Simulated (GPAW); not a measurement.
Records of electronic-structure calculations.

```json
{"subject": "The basis that the transmission of a B chain with one O atom in line needs", "lattice_ang": [[9.0, 0.0, 0.0], [0.0, 9.0, 0.0], [0.0, 0.0, 19.568]], "atoms": [["B", 0.5, 0.5, 0.0396], ["B", 0.5, 0.5, 0.1188], ["B", 0.5, 0.5, 0.198], ["B", 0.5, 0.5, 0.2772], ["B", 0.5, 0.5, 0.3564], ["B", 0.5, 0.5, 0.4357], ["O", 0.5, 0.5, 0.5], ["B", 0.5, 0.5, 0.5643], ["B", 0.5, 0.5, 0.6436], ["B", 0.5, 0.5, 0.7228], ["B", 0.5, 0.5, 0.802], ["B", 0.5, 0.5, 0.8812], ["B", 0.5, 0.5, 0.9604]], "method": "GPAW LCAO, PAW setups; Landauer transmission from Green's functions with principal layers (ASE), zero bias (and 1 further level or step)", "program": "GPAW 26.7.0", "settings_of_one_run": "DZP basis, PBE, grid spacing 0.18 Å, smearing width 0.1 eV, energies (-2, 2, 0.05) eV, broadening 0.0001 eV, 1×1×4 SCF mesh, 18 k-points along the leads, period 6.2 Å, temperature 300 K, bias (0.1, 0.2, 0.5, 1, 1.5, 2) V", "cost": "6 runs, 5.8 min in all on 1 thread of Arm Neoverse N1, shared host (the runs of this entry)", "notes": "The geometry was built from estimated bond lengths and not relaxed, so the numbers describe this model structure. The currents use the zero-bias T(E) throughout, which holds only while the bias is small against the distance to the nearest feature.", "results": {"conductance": "1.75 G₀", "transmission_at_the_fermi_level_mean_of_the_spins": "1.75", "thermopower": "1.67 μV/K", "open_channels_of_the_lead_there": "2"}}
```

[Logs are printed without paths, hosts, clocks, repeated set-up lines and the standing remarks that a program may print on its own settings, such as how far it seeks lower states.]

[Hosts, paths, dates, database ids (printed as entryN), source tags and the programs' standing remarks are cut or masked in the printed files.]
